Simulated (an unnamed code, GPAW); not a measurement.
**Br/Au(100): simulated STM images**

Aim: Tersoff-Hamann images of Br/Au(100) at several biases.

Main program and level: GPAW 26.7.0 and the unnamed code; unnamed-code plane waves; slab in vacuum with a dipole correction, relaxation; PAW set soft_1, in the first sound run; inputs show where later runs differ.

### 1. Set-up

The cell holds 5 atoms: 4 Au and 1 Br. Its edges and angles: a = 2.885 Å, b = 2.885 Å, c = 23.870 Å, α = 90.0°, β = 90.0°, γ = 90.0°. Vacuum lies along c.

### 2. Relaxing the atoms

Forces are removed first; all later runs use this geometry. The lowest 2 atoms are held at bulk positions and keep their forces.

File input.yaml:

```yaml
crystal:
  lattice:
    - [2.8849956672, 0.0, 0.0]
    - [0.0, 2.8849956672, 0.0]
    - [0.0, 0.0, 23.8703553925]
  atoms:
    - { symbol: Au, position: [0.5, 0.5, 0.3351437324] }
    - { symbol: Au, position: [0.0, 0.0, 0.4206053842] }
    - { symbol: Au, position: [0.5, 0.5, 0.5060670359] }
    - { symbol: Au, position: [0.0, 0.0, 0.5915286877] }
    - { symbol: Br, position: [0.5, 0.5, 0.6648562676] }
kpoints:
  mp_grid: { grid: [11, 11, 1] }
hamiltonian:
  xc: pbe
  pseudopotentials: { kind: paw, paw: { folder: soft_1 } }
scf:
  occupations: { method: fermi_dirac, width: 0.1 }
efield:
  axis: 3
  dipole_correction: true
  ramp_width: 0.05
relax:
  f_tol: 0.02
  max_steps: 60
  constraints: [{ sites: [0, 1] }]
output:
  write_potential: true
  write_density: true
  volumetric_format: npy
```

Launch:

```sh
$ dft run input.yaml --threads 4 --pin off --max-ram 8192MiB --backend cpu --events-out ev --progress --plain --runs-dir out
```

Numbers of over 12 decimals in the logs are rounded to 6 here.

The log of the run:

```text
Engine: dft, aarch64-unknown-linux-gnu
Pseudopotentials: kind: paw
Pseudopotential: Au, paw, valence charge 19, recommended cutoff 420 eV (normal), soft_1/Au.paw
Pseudopotential: Br, paw, valence charge 7, recommended cutoff 420 eV (normal), soft_1/Br.paw
Functional definition: PBE
  parameter kappa = 0.804
  parameter beta = 0.066725
  exchange = pbe_x(kappa = kappa, mu = beta*pi^2/3)
  correlation = pbe_c(beta = beta)
Crystal: 5 atoms, lattice volume = 198.678 Å³
Basis set: ecut = 420 eV, 3875 PW (Γ), exchange–correlation on 40×40×320 points (8 copies of the dense FFT grid, shifted against one another)
Bands: 50, of which v1, the nominal top of the filled ones, is band 42 counted from 1 (41 counted from 0)
Symmetry: 8 space group operations
Space group: P4mm (ITA 99), of the structure as read, at distance tolerance 5.8e-5 Å
k-points: 21 of 121
Non-local potential: Au, projectors of the file, l = 0: 3, l = 1: 2, l = 2: 2, l = 3: 1
Non-local potential: Br, projectors of the file, l = 0: 2, l = 1: 2, l = 2: 2
PAW form: soft (Blöchl's): semilocal exchange-correlation on the pseudo side does not see the compensation charge
PAW one-centre angular grid: Au, 590 points (default); XC on 64 Gauss nodes
PAW one-centre angular grid: Br, 110 points (default); XC on 64 Gauss nodes
Initial density: superposition of atomic densities (neutral atoms: chi_scale 0, normalization atom)
Initial wavefunctions: pseudopotential atomic-orbital guess
Functional: x = pbe(κ = 0.804, μ = 0.219515), c = pbe(β = 0.066725)
SCF iter   1: F=—  HF=-55387.103388 eV  |F-HF|=—  |Δ(HF+E_count)|=         —  Δρ=4.03e-2  dr2=5.42e0  ethr=3.10e-3  p=0.000 e·Å  D=2.06e-7 V/Å  ΔV_dip=-0.00 eV  dr2_dipole=1.71e-1  V_vac-E_F(+/−)=4.32/4.32 eV  ⟨swp⟩=9.1  Hψ=4618  notcnv=0  defer=11
efield: sawtooth ramp at fractional position 0.9750 (placed from the atoms, in the widest stretch of the axis that holds none; the zero of the levels goes with the place), width 0.0500; the density the first Hamiltonian is built on has a dipole p = 0.000 e·Å; the dipole correction subtracts the counter field D = 2.06e-7 V/Å, which shifts the + side's vacuum level by -0.00 eV against the − side's; the planar-averaged density in the ramp window peaks in size at 3.6e-6 e/Å³
preconditioner: auto → LDOS  [metal: Δε(μ)=0.092 eV  Ē_g=9.009 eV  σ=0.100 eV  W_gap=0.22  n_scr=44 (ndim 8)  ℏωp=18.8 eV  f_vac=0.537  D(μ)=1.95/eV (n_scr^D=10)  β→1.0]
SCF iter   2: F=—  HF=-55386.900962 eV  |F-HF|=—  |Δ(HF+E_count)|=   2.02e-1  Δρ=3.63e-2  dr2=3.14e0  ethr=3.10e-3  p=0.024 e·Å  D=2.16e-2 V/Å  ΔV_dip=-0.52 eV  dr2_dipole=2.67e-2  V_vac-E_F(+/−)=4.76/5.28 eV  ⟨swp⟩=3.0  Hψ=2391  notcnv=0  defer=33
SCF iter   3: F=—  HF=-55386.034165 eV  |F-HF|=—  |Δ(HF+E_count)|=   8.67e-1  Δρ=7.23e-3  dr2=1.61e-1  ethr=3.10e-3  p=0.015 e·Å  D=1.39e-2 V/Å  ΔV_dip=-0.33 eV  dr2_dipole=1.39e-2  V_vac-E_F(+/−)=4.87/5.20 eV  ⟨swp⟩=2.1  Hψ=1988  notcnv=0  defer=35
SCF iter   4: F=—  HF=-55385.995009 eV  |F-HF|=—  |Δ(HF+E_count)|=   3.92e-2  Δρ=1.77e-3  dr2=2.04e-2  ethr=1.94e-4  p=0.012 e·Å  D=1.06e-2 V/Å  ΔV_dip=-0.25 eV  dr2_dipole=3.59e-5  V_vac-E_F(+/−)=4.75/5.01 eV  ⟨swp⟩=2.4  Hψ=1935  notcnv=0  defer=35
SCF iter   5: F=—  HF=-55385.992450 eV  |F-HF|=—  |Δ(HF+E_count)|=   2.56e-3  Δρ=5.55e-4  dr2=8.77e-4  ethr=2.46e-5  p=0.014 e·Å  D=1.25e-2 V/Å  ΔV_dip=-0.30 eV  dr2_dipole=4.14e-5  V_vac-E_F(+/−)=4.80/5.09 eV  ⟨swp⟩=2.0  Hψ=1501  notcnv=0  defer=35
SCF iter   6: F=—  HF=-55385.992447 eV  |F-HF|=—  |Δ(HF+E_count)|=   3.36e-6  Δρ=1.99e-4  dr2=7.11e-5  ethr=1.06e-6  p=0.013 e·Å  D=1.16e-2 V/Å  ΔV_dip=-0.28 eV  dr2_dipole=7.10e-8  V_vac-E_F(+/−)=4.79/5.07 eV  ⟨swp⟩=3.1  Hψ=1938  notcnv=0  defer=35
SCF iter   7: F=-55385.992479 eV  HF=-55385.992473 eV  |F-HF|=6.52e-6  |Δ(HF+E_count)|=   2.59e-5  Δρ=4.67e-5  dr2=2.85e-6  ethr=1.20e-8  p=0.013 e·Å  D=1.16e-2 V/Å  ΔV_dip=-0.28 eV  dr2_dipole=1.13e-7  V_vac-E_F(+/−)=4.79/5.07 eV  ⟨swp⟩=13.2  Hψ=10765  notcnv=0
SCF 1 converged in 7 iterations: F = -55385.992479 eV  dr2 = 2.85e-6
  greatest PAW one-centre occupation: 1.000 electrons in one spin orbital (limit 2), on the Au atom at site 2 (counted from 0), in its partial waves of l = 0
relax step   1: F+E_penalty+E_count = -55385.99247936 eV  Δ(F+E_penalty+E_count) = +0.000e0 eV  max|allowed force component| = 2.825e0 eV/Å  Δτ_max = 0.0000 Å  (7 SCF iters, dr2 threshold 1.00e-5 eV, accepted)
Initial density: handed on by an earlier stage of this run
Initial wavefunctions: those handed on with the density
iter 1 solved again at ethr=3.46e-4 eV; its pass at ethr=3.10e-3 eV (dr2=2.88e-1 eV) is discarded
SCF iter   1: F=—  HF=-55386.501969 eV  |F-HF|=—  |Δ(HF+E_count)|=         —  Δρ=3.36e-3  dr2=2.93e-1  ethr=3.46e-4  p=0.013 e·Å  D=1.16e-2 V/Å  ΔV_dip=-0.28 eV  dr2_dipole=1.42e-1  V_vac-E_F(+/−)=4.88/5.16 eV  ⟨swp⟩=1.7  Hψ=3906  notcnv=0  defer=26
efield: sawtooth ramp at fractional position 0.9750 (handed on by an earlier solve), width 0.0500; the density the first Hamiltonian is built on has a dipole p = 0.013 e·Å; the dipole correction subtracts the counter field D = 1.16e-2 V/Å, which shifts the + side's vacuum level by -0.28 eV against the − side's; the planar-averaged density in the ramp window peaks in size at 3.4e-6 e/Å³
preconditioner: auto → LDOS  [metal: Δε(μ)=0.052 eV  Ē_g=9.296 eV  σ=0.100 eV  W_gap=0.13  n_scr=44 (ndim 8)  ℏωp=18.8 eV  f_vac=0.528  D(μ)=1.91/eV (n_scr^D=10)  β→1.0]
SCF iter   2: F=—  HF=-55386.492992 eV  |F-HF|=—  |Δ(HF+E_count)|=   8.98e-3  Δρ=1.21e-3  dr2=1.70e-2  ethr=3.46e-4  p=-0.000 e·Å  D=-4.06e-4 V/Å  ΔV_dip=0.01 eV  dr2_dipole=4.70e-3  V_vac-E_F(+/−)=5.08/5.07 eV  ⟨swp⟩=2.0  Hψ=1251  notcnv=0  defer=26
SCF iter   3: F=—  HF=-55386.490797 eV  |F-HF|=—  |Δ(HF+E_count)|=   2.20e-3  Δρ=3.56e-4  dr2=6.67e-4  ethr=2.05e-5  p=0.002 e·Å  D=2.09e-3 V/Å  ΔV_dip=-0.05 eV  dr2_dipole=4.72e-5  V_vac-E_F(+/−)=5.02/5.07 eV  ⟨swp⟩=1.9  Hψ=1655  notcnv=0  defer=26
SCF iter   4: F=—  HF=-55386.490690 eV  |F-HF|=—  |Δ(HF+E_count)|=   1.07e-4  Δρ=8.84e-5  dr2=2.22e-5  ethr=8.03e-7  p=0.002 e·Å  D=2.25e-3 V/Å  ΔV_dip=-0.05 eV  dr2_dipole=2.61e-6  V_vac-E_F(+/−)=5.02/5.07 eV  ⟨swp⟩=2.4  Hψ=1610  notcnv=0  defer=26
SCF iter   5: F=-55386.490686 eV  HF=-55386.490685 eV  |F-HF|=3.72e-7  |Δ(HF+E_count)|=   4.65e-6  Δρ=2.64e-5  dr2=1.12e-6  ethr=2.68e-8  p=0.002 e·Å  D=2.10e-3 V/Å  ΔV_dip=-0.05 eV  dr2_dipole=8.79e-8  V_vac-E_F(+/−)=5.02/5.07 eV  ⟨swp⟩=12.9  Hψ=10521  notcnv=0
SCF 2 converged in 5 iterations: F = -55386.490686 eV  dr2 = 1.12e-6
[...]
SCF iter   4: F=—  HF=-55386.682803 eV  |F-HF|=—  |Δ(HF+E_count)|=   4.13e-4  Δρ=6.27e-5  dr2=1.74e-5  ethr=1.83e-6  p=-0.004 e·Å  D=-3.57e-3 V/Å  ΔV_dip=0.09 eV  dr2_dipole=1.80e-6  V_vac-E_F(+/−)=5.17/5.08 eV  ⟨swp⟩=2.0  Hψ=1545  notcnv=0  defer=26
SCF iter   5: F=-55386.682797 eV  HF=-55386.682799 eV  |F-HF|=2.15e-6  |Δ(HF+E_count)|=   3.89e-6  Δρ=2.66e-5  dr2=3.20e-6  ethr=2.10e-8  p=-0.004 e·Å  D=-3.72e-3 V/Å  ΔV_dip=0.09 eV  dr2_dipole=1.32e-8  V_vac-E_F(+/−)=5.17/5.08 eV  ⟨swp⟩=12.9  Hψ=9451  notcnv=0
SCF 3 converged in 5 iterations: F = -55386.682797 eV  dr2 = 3.20e-6
relax step   3: F+E_penalty+E_count = -55386.68279704 eV  Δ(F+E_penalty+E_count) = -1.921e-1 eV  max|allowed force component| = 7.978e-1 eV/Å  Δτ_max = 0.1946 Å  (5 SCF iters, dr2 threshold 1.00e-4 eV, accepted)
[... from here on, the SCF cycles and remarks between the steps are left out ...]
relax step   4: F+E_penalty+E_count = -55386.80971214 eV  Δ(F+E_penalty+E_count) = -1.269e-1 eV  max|allowed force component| = 5.313e-1 eV/Å  Δτ_max = 0.1949 Å  (5 SCF iters, dr2 threshold 1.00e-4 eV, accepted)
relax step   5: F+E_penalty+E_count = -55386.89814659 eV  Δ(F+E_penalty+E_count) = -8.843e-2 eV  max|allowed force component| = 3.675e-1 eV/Å  Δτ_max = 0.2000 Å  (5 SCF iters, dr2 threshold 1.00e-4 eV, accepted)
relax step   6: F+E_penalty+E_count = -55386.95615799 eV  Δ(F+E_penalty+E_count) = -5.801e-2 eV  max|allowed force component| = 2.306e-1 eV/Å  Δτ_max = 0.2000 Å  (5 SCF iters, dr2 threshold 5.99e-5 eV, accepted)
relax step   7: F+E_penalty+E_count = -55386.99126458 eV  Δ(F+E_penalty+E_count) = -3.511e-2 eV  max|allowed force component| = 1.353e-1 eV/Å  Δτ_max = 0.2000 Å  (5 SCF iters, dr2 threshold 2.09e-5 eV, accepted)
relax step   8: F+E_penalty+E_count = -55387.01060575 eV  Δ(F+E_penalty+E_count) = -1.934e-2 eV  max|allowed force component| = 6.869e-2 eV/Å  Δτ_max = 0.2000 Å  (5 SCF iters, dr2 threshold 6.30e-6 eV, accepted)
relax step   9: F+E_penalty+E_count = -55387.01933572 eV  Δ(F+E_penalty+E_count) = -8.730e-3 eV  max|allowed force component| = 2.438e-2 eV/Å  Δτ_max = 0.2000 Å  (6 SCF iters, dr2 threshold 1.22e-6 eV, accepted)
relax step  10: F+E_penalty+E_count = -55387.02121835 eV  Δ(F+E_penalty+E_count) = -1.883e-3 eV  max|allowed force component| = 1.311e-2 eV/Å  Δτ_max = 0.1957 Å  (7 SCF iters, accepted)
SCF iter   1: F=—  HF=-55387.021319 eV  |F-HF|=—  |Δ(HF+E_count)|=         —  Δρ=3.10e-4  dr2=2.04e-4  ethr=1.20e-6  p=-0.039 e·Å  D=-3.56e-2 V/Å  ΔV_dip=0.85 eV  dr2_dipole=2.72e-5  V_vac-E_F(+/−)=5.93/5.08 eV  ⟨swp⟩=3.0  Hψ=2261  notcnv=0  defer=31
efield: sawtooth ramp at fractional position 0.9750 (handed on by an earlier solve), width 0.0500; the density the first Hamiltonian is built on has a dipole p = -0.039 e·Å; the dipole correction subtracts the counter field D = -3.56e-2 V/Å, which shifts the + side's vacuum level by +0.85 eV against the − side's; the planar-averaged density in the ramp window peaks in size at 2.9e-6 e/Å³
preconditioner: auto → LDOS  [metal: Δε(μ)=0.147 eV  Ē_g=8.909 eV  σ=0.100 eV  W_gap=0.35  n_scr=44 (ndim 8)  ℏωp=18.8 eV  f_vac=0.462  D(μ)=1.91/eV (n_scr^D=10)  β→1.0]
SCF iter   2: F=—  HF=-55387.021296 eV  |F-HF|=—  |Δ(HF+E_count)|=   2.30e-5  Δρ=1.63e-4  dr2=1.40e-4  ethr=2.46e-7  p=-0.039 e·Å  D=-3.58e-2 V/Å  ΔV_dip=0.85 eV  dr2_dipole=3.00e-7  V_vac-E_F(+/−)=5.93/5.08 eV  ⟨swp⟩=2.1  Hψ=1793  notcnv=0  defer=31
SCF iter   3: F=—  HF=-55387.021275 eV  |F-HF|=—  |Δ(HF+E_count)|=   2.08e-5  Δρ=5.30e-5  dr2=1.20e-5  ethr=1.69e-7  p=-0.039 e·Å  D=-3.53e-2 V/Å  ΔV_dip=0.84 eV  dr2_dipole=4.22e-8  V_vac-E_F(+/−)=5.92/5.08 eV  ⟨swp⟩=2.1  Hψ=1571  notcnv=0  defer=31
SCF iter   4: F=—  HF=-55387.021281 eV  |F-HF|=—  |Δ(HF+E_count)|=   5.17e-6  Δρ=7.20e-6  dr2=1.97e-7  ethr=1.45e-8  p=-0.039 e·Å  D=-3.54e-2 V/Å  ΔV_dip=0.85 eV  dr2_dipole=5.07e-9  V_vac-E_F(+/−)=5.92/5.08 eV  ⟨swp⟩=2.1  Hψ=1524  notcnv=0  defer=31
SCF iter   5: F=-55387.021281 eV  HF=-55387.021281 eV  |F-HF|=9.50e-9  |Δ(HF+E_count)|=   2.70e-8  Δρ=2.00e-6  dr2=1.07e-8  ethr=1.20e-10  p=-0.039 e·Å  D=-3.55e-2 V/Å  ΔV_dip=0.85 eV  dr2_dipole=1.11e-10  V_vac-E_F(+/−)=5.92/5.08 eV  ⟨swp⟩=10.9  Hψ=7803  notcnv=0
SCF 11 converged in 5 iterations: F = -55387.021281 eV  dr2 = 1.07e-8
relax step  11: F+E_penalty+E_count = -55387.02128059 eV  Δ(F+E_penalty+E_count) = -6.224e-5 eV  max|allowed force component| = 1.843e-3 eV/Å  Δτ_max = 0.0127 Å  (5 SCF iters, accepted)
NSCF: frozen V_eff on 21 k-points
the band table was solved once a step of the walk had ended and its energy, with any forces and stress, was formed, with the checks that follow a solve (5636 applications of the Hamiltonian). They found nothing against the state; the energy, forces and stress were not computed again (output.eigenvalues in the input reference)
WARN: The output density's exchange-correlation potential varies sharply where the density is thin. Do not read a vacuum level from v_tot or v_xc, or from such a field of the output density. On a cell that repeats whose density bears no net charge and no dipole along the vacuum's axis use v_es (v_loc + v_h of the components); under efield.dipole_correction with no amplitude use v_es + v_field, which holds any externa [...]
SCF converged after 5 iterations
Free energy (F): -55387.021281 eV
Harris-Foulkes:  -55387.021281 eV  (|F-HF|=9.50e-9)
Internal energy: -55386.959519 eV  (E = F + TS)
E sigma→0 (E₀):  -55386.990400 eV
Entropy (-TS):   -0.061761 eV (-12.352 meV/atom)
Fermi energy:    4.772032 eV
Dipole field:    D = -0.035473 V/Å  (p = -0.038948 e·Å, saw-weighted, corrected)
Work function:   Φ+ = 5.9249 eV   Φ− = 5.0782 eV
Levels:          The Fermi level and band energies are counted from a zero that moves with the ramp; work functions are not
--- Per-component energies (eV) ---
  E_band       = -2005.809534
  E_kinetic    = 2440.056600
  E_local      = -110358.572487  (includes V_loc(G=0)·N_el)
  E_nonlocal   = 444.892992
  E_hartree    = 54105.058438
  E_xc         = -1053.914940
  E_vxc        = -1149.067536  (∫ρ·V_xc dr)
  E_paw        = -41241.606819  (= ΣΔE_a)
  E_vpaw       = -1592.478565  (= ΣTr[D̂ρ^β])
  E_aug_tail   = 0.006695  (compensation charges beyond the density's cutoff)
  E_efield     = 0.000691  (sawtooth field / dipole correction)
  E_vefield    = -0.761692  (∫n·V_field dr)
  E_ewald      = 40277.119310
  E_smearing   = -0.061761  (= −TS)
  E_closure    = -0.000000  (closes the sum)
  Σ components = -55387.021281   (vs F -55387.021281, Δ=0.00e0)
--- Forces (eV/Å), atoms counted from 1 ---
  atom   1  Au    -0.00000000    -0.00000000    -0.28016034
  atom   2  Au     0.00000000     0.00000000     0.27720797
  atom   3  Au     0.00000000     0.00000000     0.00184302
  atom   4  Au     0.00000000    -0.00000000     0.00173480
  atom   5  Br    -0.00000000     0.00000000    -0.00060406
  max |Σ_I F_I| component: 2.14e-5 eV/Å
--- Band table (eV; the first three rows and the last of 21) ---
  k-point 0: bands = [... 38 lower, 3.0473, 3.1203, 3.1203, 4.6178, 5.4143, 5.4143, 6.4090, 9.7418, ... 4 higher]
  k-point 1: bands = [... 38 lower, 2.9557, 3.0688, 3.1620, 4.5952, 4.9659, 5.4780, 6.8645, 9.8883, ... 4 higher]
  k-point 2: bands = [... 38 lower, 2.9238, 2.9623, 3.1398, 3.3958, 5.6183, 5.6553, 7.9028, 10.2982, ... 4 higher]
  k-point 20: bands = [... 38 lower, 3.6711, 3.8633, 6.4623, 7.5418, 8.2391, 9.5250, 9.6425, 10.1461, ... 4 higher]
--- Relaxed structure (11 steps of the walk, 11 accepted, 0 SCFs on fresh bases) ---
  F+E_penalty+E_count = -55387.02128059 eV   max|allowed force component| = 1.843e-3 eV/Å
  atoms:
    - { symbol: Au, position: [0.5, 0.5, 0.335144] }
    - { symbol: Au, position: [0.0, 0.0, 0.420605] }
    - { symbol: Au, position: [0.5, 0.5, 0.510336] }
    - { symbol: Au, position: [1.1165281312981986e-17, 0.0, 0.598474] }
    - { symbol: Br, position: [0.5, 0.5, 0.738884] }
```

The job ended after 37 s (4 threads of Arm Neoverse V2, shared host; peak memory 0.63 GiB).

This run has no spin polarisation although its electron count is odd.

Step by step:

```tsv
step	energy less that of the first step (eV)	largest force component (eV/Å)
1	0.0000	2.8245
2	-0.4982	1.2776
3	-0.6903	0.7978
4	-0.8172	0.5313
5	-0.9057	0.3675
6	-0.9637	0.2306
7	-0.9988	0.1353
8	-1.0181	0.0687
9	-1.0269	0.0244
10	-1.0287	0.0131
11	-1.0288	0.0018
```

The run keeps the 8 symmetry operations that it works with, so distortions that break them were not tested.

The atoms that moved most (Å):

```tsv
atom	dx	dy	dz	length
Br5	0.000	0.000	1.767	1.767
Au4	0.000	0.000	0.166	0.166
Au3	0.000	0.000	0.102	0.102
```

The relaxed structure:

```
Au Br
1.0
     2.88500    0.00000    0.00000
     0.00000    2.88500    0.00000
     0.00000    0.00000   23.87036
Au Br
4 1
Cartesian
  1.4425 1.4425 8.0000
  0.0000 0.0000 10.0400
  1.4425 1.4425 12.1819
  0.0000 0.0000 14.2858
  1.4425 1.4425 17.6374
```

Numbers from this step:

```yaml
free_energy: -55387.0213 eV
smearing_term_ts: 0.06176 eV
symmetry_operations: 8
upper_work_function: 5.925 eV
lower_work_function: 5.078 eV
dipole_along_the_normal: -0.03895 e·Å
dipole_field: -0.03547 V/Å
vacuum_level_above: 10.70 eV
vacuum_level_below: 9.850 eV
```

The electrostatic potential energy of an electron (with the applied field's), less the Fermi level, planar mean oscillates, so the rows of the table below give means over windows of 2.24 Å about each position, cut where the curve ends. Its maxima inside the range that stand out by 2 % of the span (Å: eV): 9.0: -1.64, 11.0: -0.760, 13.3: -0.781, 16.1: 4.73. Its minima: 8.1: -13.4, 10.0: -13.8, 12.2: -13.7, 14.3: -13.4, 17.6: -13.7.

The electrostatic potential energy of an electron (with the applied field's), less the Fermi level, planar mean by z; means over each step:

```tsv
z (Å)	electrostatic potential energy of an electron (with the applied field's), less the Fermi level, planar mean (eV)
1.12	5.13
3.36	5.08
5.60	4.83
7.84	-6.61
10.08	-7.59
12.32	-7.50
14.56	-6.22
16.80	-2.53
19.04	2.49
21.28	5.92
23.52	5.87
```

The valence density, planar mean oscillates, so the rows of the table below give means over windows of 1 Å about each position, cut where the curve ends. Its maxima inside the range that stand out by 2 % of the span (Å: e/Å³): 8.1: 2.05, 10.0: 2.06, 12.2: 2.05, 14.3: 2.05, 17.9: 0.459. Its minima: 9.0: 0.355, 11.0: 0.303, 13.3: 0.317, 16.0: 0.0425.

Table of valence density, planar mean by z; means over each step:

```tsv
z (Å)	valence density, planar mean (e/Å³)
4	4.7e-5
5	7.4e-4
6	0.0128
7	0.307
8	1.66
9	0.576
10	1.65
11	0.518
12	1.57
13	0.650
14	1.46
15	0.695
16	0.0630
17	0.328
18	0.406
19	0.0740
20	0.00320
21	1.3e-4
```

The relaxation lowered the energy of the cell by 1.03 eV.

(Part 1 of 2 ends here.)

[Logs are printed without paths, hosts, clocks, repeated set-up lines and the standing remarks that a program may print on its own settings, such as how far it seeks lower states.]

[Hosts, paths, dates, database ids (printed as entryN), source tags and the programs' standing remarks are cut or masked in the printed files.]
